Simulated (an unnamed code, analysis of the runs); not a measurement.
# linear Co chain: one bond drawn out, part 5 of 5

Aim: how does the conductance of a linear Co chain fall as one bond is opened?

unnamed code; DFT PBE, plane waves, PAW; relaxation of a chain's period (the session's first sound run).

So far, conductance of the junction (G₀): step 4 (transmission between the leads, stretch of the bond -0.2 Å …) 2.33; step 9 (stretch of the bond 1.8 Å, k-mesh 1×1×4) 0.475; step 11 (stretch of the bond 2.5 Å, k-mesh 1×1×4) 0.166; step 12 (stretch of the bond 3.3 Å, k-mesh 1×1×4) 0.0392; step 13 (stretch of the bond 4.2 Å, k-mesh 1×1×4) 0.00708.

### 15. The trend

This step: exponential fit of the tunnelling conductance (analysis of the runs above).

A straight line through the logarithm tests for exponential decay.

Conductance of the junction against stretch of one bond:

| stretch of one bond (Å) | conductance of the junction (G₀) |
| --- | --- |
| 1.800 | 0.475 |
| 2.500 | 0.166 |
| 3.300 | 0.0392 |
| 4.200 | 0.00708 |

Least-squares line through the logarithm of the conductance of the junction (ln values against stretch of one bond). The fit:

| slope | intercept | r.m.s. residual | points |
| --- | --- | --- | --- |
| -1.762 | 2.515 | 0.07855 | 4 |

By hand, from the two widest gaps: β = ln(0.0392 / 0.00708) / 0.9 Å = 1.90 per Å. With G ∝ exp(−2κd), κ = 0.951 Å⁻¹, and a flat barrier of ħ²κ²/2m = 3.81 eV·Å² × κ² = 3.45 eV would give it.

### 16. The same system on other settings

This step: DFT PBE, plane waves, PAW; transmission of a junction in a chain; changed: crystal.atoms[6].position = [0.51333333, 0.5, 0.14771498], scf.max_iter = 100 (unnamed code).

The input of the transmission run (1.2 Å) is made doubtful on purpose.

The input, input.yaml:

```yaml
crystal:
  lattice:
    - [7.5, 0.0, 0.0]
    - [0.0, 7.5, 0.0]
    - [0.0, 0.0, 30.1109491766]
  atoms:
    - { symbol: Co, position: [0.5, 0.5, 0.0], spin: 2.06 }
    - { symbol: Co, position: [0.5, 0.5, 0.073857491], spin: 2.06 }
    - { symbol: Co, position: [0.5, 0.5, 0.147714983], spin: 2.06 }
    - { symbol: Co, position: [0.5, 0.5, 0.221572474], spin: 2.06 }
    - { symbol: Co, position: [0.5, 0.5, 0.295429965], spin: 2.06 }
    - { symbol: Co, position: [0.5, 0.5, 0.369287457], spin: 2.06 }
    - { symbol: Co, position: [0.51333333, 0.5, 0.14771498], spin: 2.06 }
    - { symbol: Co, position: [0.5, 0.5, 0.556855052], spin: 2.06 }
    - { symbol: Co, position: [0.5, 0.5, 0.630712543], spin: 2.06 }
    - { symbol: Co, position: [0.5, 0.5, 0.704570035], spin: 2.06 }
    - { symbol: Co, position: [0.5, 0.5, 0.778427526], spin: 2.06 }
    - { symbol: Co, position: [0.5, 0.5, 0.852285017], spin: 2.06 }
    - { symbol: Co, position: [0.5, 0.5, 0.926142509], spin: 2.06 }
magnetization:
  spin_polarized: true
kpoints:
  mp_grid: { grid: [1, 1, 4] }
scf:
  occupations: { method: fermi_dirac, width: 0.05 }
  max_iter: 100
hamiltonian:
  xc: pbe
output:
  transmission:
    e_range: [-2, 2]
    de: 0.035
    kmesh: [1, 1]
    reduced_basis: true
    leads: [[12, 0]]
  dos: { projected: true, e_range: [-4, 3] }
  write_potential: true
  write_density: true
  volumetric_format: npy
```

Run with:

```sh
dft run input.yaml --threads 4 --pin off --max-ram 8192MiB --backend cpu --events-out ev --progress --plain --runs-dir out
```

Numbers of over 12 decimals in the logs are rounded to 6 here.

The program printed:

```text
Engine: dft, aarch64-unknown-linux-gnu
Pseudopotentials: kind: paw
Pseudopotential: Co, paw, valence charge 17, recommended cutoff 420 eV (normal), Co.paw
Functional definition: PBE
  parameter kappa = 0.804
  parameter beta = 0.066725
  exchange = pbe_x(kappa = kappa, mu = beta*pi^2/3)
  correlation = pbe_c(beta = beta)
Crystal: 13 atoms, lattice volume = 1693.741 Å³
Basis set: ecut = 420 eV, 33125 PW (Γ)
Bands: 149, of which v1, the nominal top of the filled ones, is band 111 counted from 1 (110 counted from 0)
Symmetry: 2 space group operations
Space group: Pm (ITA 6), of the structure as read, at distance tolerance 1.2e-4 Å
Magnetic group: BNS 6.18 (UNI 25), of the structure as read, at distance tolerance 1.2e-4 Å
k-points: 3 of 4 (time reversal used)
Non-local potential: Co, projectors of the file, l = 0: 3, l = 1: 2, l = 2: 3, l = 3: 1
PAW form: soft (Blöchl's): semilocal exchange-correlation on the pseudo side does not see the compensation charge
PAW one-centre angular grid: Co, 590 points (default); XC on 64 Gauss nodes
Initial density: superposition of atomic densities (neutral atoms: chi_scale 0, normalization atom)
Starting moments: Σ|m| = 26.78 μB on 13 of 13 sites
Initial wavefunctions: pseudopotential atomic-orbital guess
Functional: x = pbe(κ = 0.804, μ = 0.219515), c = pbe(β = 0.066725)
SCF iter   1: F=—  HF=-33454.204621 eV  |F-HF|=—  |Δ(HF+E_count)|=         —  Δρ=1.60e-1 (↑1.60e-1 ↓7.52e-2)  dr2=7.59e2  dr2_m=3.41e1  M=20.998 μB ∫|m|=21.921 μB  β_m=0.30  ethr=3.10e-3  ⟨swp⟩=17.3  Hψ=8545  notcnv=0  defer=10
Mixer restart at iter 1: flushing history
preconditioner: auto → none  [metal: Δε(μ)=0.055 eV  Ē_g=4.361 eV  σ=0.050 eV  W_gap=0.26  n_scr=222 (ndim 8)  ℏωp=9.6 eV  f_vac=0.710  D(μ)=38.74/eV (n_scr^D=246)  sad-step TF]
SCF iter   2: F=—  HF=-33243.188541 eV  |F-HF|=—  |Δ(HF+E_count)|=    2.11e2  Δρ=3.70e-2 (↑3.06e-2 ↓3.70e-2)  dr2=4.98e1  dr2_m=4.63e0  M=29.023 μB ∫|m|=29.257 μB  β_m=0.34  ethr=3.10e-3  ⟨swp⟩=18.0  Hψ=11433  notcnv=0  defer=135
SCF iter   3: F=—  HF=-33342.869596 eV  |F-HF|=—  |Δ(HF+E_count)|=    9.97e1  Δρ=6.68e-2 (↑2.21e-2 ↓6.68e-2)  dr2=2.12e2  dr2_m=2.05e1  M=26.859 μB ∫|m|=27.520 μB  β_m=0.50  ethr=3.10e-3  ⟨swp⟩=14.2  Hψ=5531  notcnv=0  defer=102
SCF iter   4: F=—  HF=-33421.257505 eV  |F-HF|=—  |Δ(HF+E_count)|=    7.84e1  Δρ=1.86e-1 (↑1.86e-1 ↓1.84e-1)  dr2=1.03e4  dr2_m=6.77e1  M=12.486 μB ∫|m|=13.095 μB  β_m=0.17  ethr=3.10e-3  ⟨swp⟩=31.8  Hψ=13332  notcnv=0  defer=95  recentre
Error: SIGTERM received: cancelled by the caller after 4 completed SCF iterations
```

It took 91 s on 4 threads of Arm Neoverse V1, shared host; peak memory 3.7 GiB.

Residual by cycle:

cycle, log10 residual and a bar from the least value:
```
        1        2.9 ###############
        2        1.7 
        3        2.3 ########
        4        4.0 ##############################
```

The run was cut off at its time limit.

After 4 cycles the residual stands at 10272.

The program's message: “Error: SIGTERM received: cancelled by the caller after 4 completed SCF iterations”

The fault put into the input: atoms that overlap (crystal.atoms[6].position = [0.51333333, 0.5, 0.14771498]).

### 17. The same system on other settings

This step: DFT PBE, plane waves, PAW; transmission of a junction in a chain; changed: scf.occupations.method = "methfessel_paxton", scf.occupations.width = 0.15 (unnamed code).

The atoms of the transmission run (1.2 Å) are kept and the input is varied, to see whether the result depends on it.

Changes to input.yaml since step 16:

```diff
@@ -12,3 +12,3 @@
     - { symbol: Co, position: [0.5, 0.5, 0.369287457], spin: 2.06 }
-    - { symbol: Co, position: [0.51333333, 0.5, 0.14771498], spin: 2.06 }
+    - { symbol: Co, position: [0.5, 0.5, 0.482997561], spin: 2.06 }
     - { symbol: Co, position: [0.5, 0.5, 0.556855052], spin: 2.06 }
@@ -24,4 +24,3 @@
 scf:
-  occupations: { method: fermi_dirac, width: 0.05 }
-  max_iter: 100
+  occupations: { method: methfessel_paxton, width: 0.15 }
 hamiltonian:
```

The program printed:

```text
Engine: dft, aarch64-unknown-linux-gnu
Pseudopotentials: kind: paw
Pseudopotential: Co, paw, valence charge 17, recommended cutoff 420 eV (normal), Co.paw
Functional definition: PBE
  parameter kappa = 0.804
  parameter beta = 0.066725
  exchange = pbe_x(kappa = kappa, mu = beta*pi^2/3)
  correlation = pbe_c(beta = beta)
Crystal: 13 atoms, lattice volume = 1693.741 Å³
Basis set: ecut = 420 eV, 33125 PW (Γ)
Bands: 149, of which v1, the nominal top of the filled ones, is band 111 counted from 1 (110 counted from 0)
Symmetry: 16 space group operations
Space group: P4/mmm (ITA 123), of the structure as read, at distance tolerance 1.2e-4 Å
Magnetic group: BNS 123.339 (UNI 999), of the structure as read, at distance tolerance 1.2e-4 Å
k-points: 3 of 4
Non-local potential: Co, projectors of the file, l = 0: 3, l = 1: 2, l = 2: 3, l = 3: 1
PAW form: soft (Blöchl's): semilocal exchange-correlation on the pseudo side does not see the compensation charge
PAW one-centre angular grid: Co, 590 points (default); XC on 64 Gauss nodes
Initial density: superposition of atomic densities (neutral atoms: chi_scale 0, normalization atom)
Starting moments: Σ|m| = 26.78 μB on 13 of 13 sites
Initial wavefunctions: pseudopotential atomic-orbital guess
Functional: x = pbe(κ = 0.804, μ = 0.219515), c = pbe(β = 0.066725)
SCF iter   1: F=—  HF=-66585.695771 eV  |F-HF|=—  |Δ(HF+E_count)|=         —  Δρ=3.29e-2 (↑3.29e-2 ↓1.01e-2)  dr2=2.11e1  dr2_m=5.18e0  M=30.862 μB ∫|m|=31.022 μB  β_m=0.30  ethr=3.10e-3  ⟨swp⟩=9.7  Hψ=4390  notcnv=0  defer=3
Mixer restart at iter 1: flushing history
preconditioner: auto → LDOS  [metal: Δε(μ)=0.046 eV  Ē_g=4.007 eV  σ=0.150 eV  W_gap=0.17  n_scr=222 (ndim 8)  ℏωp=9.8 eV  f_vac=0.696  D(μ)=46.74/eV (n_scr^D=320)]
spin=Collinear: LDOS preconditioning applied to the charge; magnetization (m = ρ↑ − ρ↓) channel mixes plain (no charge-response kernel on spin).
SCF iter   2: F=—  HF=-66590.443429 eV  |F-HF|=—  |Δ(HF+E_count)|=    4.75e0  Δρ=1.82e-2 (↑1.82e-2 ↓9.57e-3)  dr2=5.77e0  dr2_m=2.55e0  M=30.874 μB ∫|m|=31.116 μB  β_m=0.51  ethr=3.10e-3  ⟨swp⟩=3.0  Hψ=1529  notcnv=0  defer=110
SCF iter   3: F=—  HF=-66596.585595 eV  |F-HF|=—  |Δ(HF+E_count)|=    6.14e0  Δρ=2.82e-3 (↑2.82e-3 ↓1.78e-3)  dr2=2.69e-1  dr2_m=3.59e-2  M=29.942 μB ∫|m|=30.455 μB  β_m=0.55  ethr=2.61e-3  ⟨swp⟩=3.2  Hψ=1540  notcnv=0  defer=111
SCF iter   4: F=—  HF=-66597.560642 eV  |F-HF|=—  |Δ(HF+E_count)|=   9.75e-1  Δρ=1.78e-3 (↑1.78e-3 ↓1.31e-3)  dr2=3.12e-2  dr2_m=1.85e-2  M=29.596 μB ∫|m|=30.226 μB  β_m=0.61  ethr=1.22e-4  ⟨swp⟩=2.5  Hψ=1726  notcnv=0  defer=111
SCF iter   5: F=—  HF=-66597.729782 eV  |F-HF|=—  |Δ(HF+E_count)|=   1.69e-1  Δρ=2.41e-3 (↑1.14e-3 ↓2.41e-3)  dr2=2.11e-2  dr2_m=3.11e-2  M=29.405 μB ∫|m|=30.057 μB  β_m=0.80  ethr=1.41e-5  ⟨swp⟩=2.0  Hψ=1252  notcnv=0  defer=111
SCF iter   6: F=—  HF=-66597.849905 eV  |F-HF|=—  |Δ(HF+E_count)|=   1.20e-1  Δρ=4.36e-3 (↑8.28e-4 ↓4.36e-3)  dr2=4.88e-2  dr2_m=8.05e-2  M=29.318 μB ∫|m|=29.979 μB  β_m=0.88  ethr=9.53e-6  ⟨swp⟩=2.0  Hψ=1246  notcnv=0  defer=111  recentre
SCF iter   7: F=-66598.089181 eV  HF=-66597.941816 eV  |F-HF|=1.47e-1  |Δ(HF+E_count)|=   9.19e-2  Δρ=5.50e-3 (↑1.16e-3 ↓5.50e-3)  dr2=1.11e-1  dr2_m=1.20e-1  M=29.249 μB ∫|m|=29.920 μB  β_m=0.73  ethr=9.53e-6  ⟨swp⟩=2.0  Hψ=1578  notcnv=0  defer=111
SCF iter   8: F=-66598.537634 eV  HF=-66598.223167 eV  |F-HF|=3.14e-1  |Δ(HF+E_count)|=   2.81e-1  Δρ=7.85e-3 (↑1.20e-3 ↓7.85e-3)  dr2=1.85e-1  dr2_m=2.54e-1  M=29.229 μB ∫|m|=29.907 μB  β_m=0.97  ethr=9.53e-6  ⟨swp⟩=2.2  Hψ=1651  notcnv=0  defer=111
SCF iter   9: F=-66598.044232 eV  HF=-66597.893726 eV  |F-HF|=1.51e-1  |Δ(HF+E_count)|=   3.29e-1  Δρ=5.09e-3 (↑1.01e-3 ↓5.09e-3)  dr2=7.08e-2  dr2_m=1.08e-1  M=29.288 μB ∫|m|=29.962 μB  β_m=0.69  ethr=9.53e-6  ⟨swp⟩=2.0  Hψ=1717  notcnv=0  defer=111  recentre
[...]
iteration 20: the input's own smearing fills from here on; a Gaussian of 0.15 eV has filled iterations ahead of it
[...]
SCF 1 converged in 33 iterations: F = -66599.247110 eV  dr2 = 5.45e-8
[...]
transmission: 76 of 456 steps passed
transmission: 114 of 456 steps passed
[...]
transmission: 456 of 456 steps passed
[...]
Starting moments: Σ|m| = 26.78 μB on 13 of 13 sites; this step starts from the density that it was given
[...]
spin=Collinear: LDOS preconditioning applied to the charge; magnetization (m = ρ↑ − ρ↓) channel mixes plain (no charge-response kernel on spin).
[...]
SCF 2 converged in 5 iterations: F = -66599.279746 eV  dr2 = 7.79e-5
Symmetry: 8 space group operations
[...]
spin=Collinear: LDOS preconditioning applied to the charge; magnetization (m = ρ↑ − ρ↓) channel mixes plain (no charge-response kernel on spin).
[...]
```

Run time: 5.3 min. Hardware: 4 threads; peak memory 5.3 GiB.

The run was cut off at its time limit.

### 18. What came out

```json
{
 "conductance, bond stretched by -0.2 Å": "2.33 G₀",
 "conductance, bond stretched by 0.3 Å": "2.10 G₀",
 "conductance, bond stretched by 1.2 Å": "0.890 G₀",
 "conductance, bond stretched by 1.8 Å": "0.475 G₀",
 "conductance, bond stretched by 2.5 Å": "0.166 G₀",
 "conductance, bond stretched by 3.3 Å": "0.0392 G₀",
 "conductance, bond stretched by 4.2 Å": "0.00708 G₀",
 "mean slope of −ln G over the 4 widest gaps": "1.76 per Å, one decade in 1.31 Å"
}
```

What this shows: The conductance falls from 2.33 G₀ to 0.00708 G₀ as the bond goes from -0.2 to 4.2 Å of stretch. The fit over the 4 widest gaps begins near contact or bends, so its slope of 1.76 per Å is a mean and no vacuum decay constant. The other bonds were kept at the relaxed length, so the jump to contact of a real chain is absent. Transport is coherent and elastic here: the atoms are frozen, so scattering by vibrations plays no part. No search over magnetic orders was made; another may lie lower. In 4 runs the program finds the step of the lead's Hamiltonian too large, so longer leads may change the transmission. For the perfect chain only parallel moments were started; its antiparallel and spiral orders were not tested. The lead's cell of one atom keeps the chain straight and evenly spaced; a zigzag or dimerised form may lie lower.

[Logs are printed without paths, hosts, clocks, repeated set-up lines and the standing remarks that a program may print on its own settings, such as how far it seeks lower states.]

[Hosts, paths, dates, database ids (printed as entryN), source tags and the programs' standing remarks are cut or masked in the printed files.]
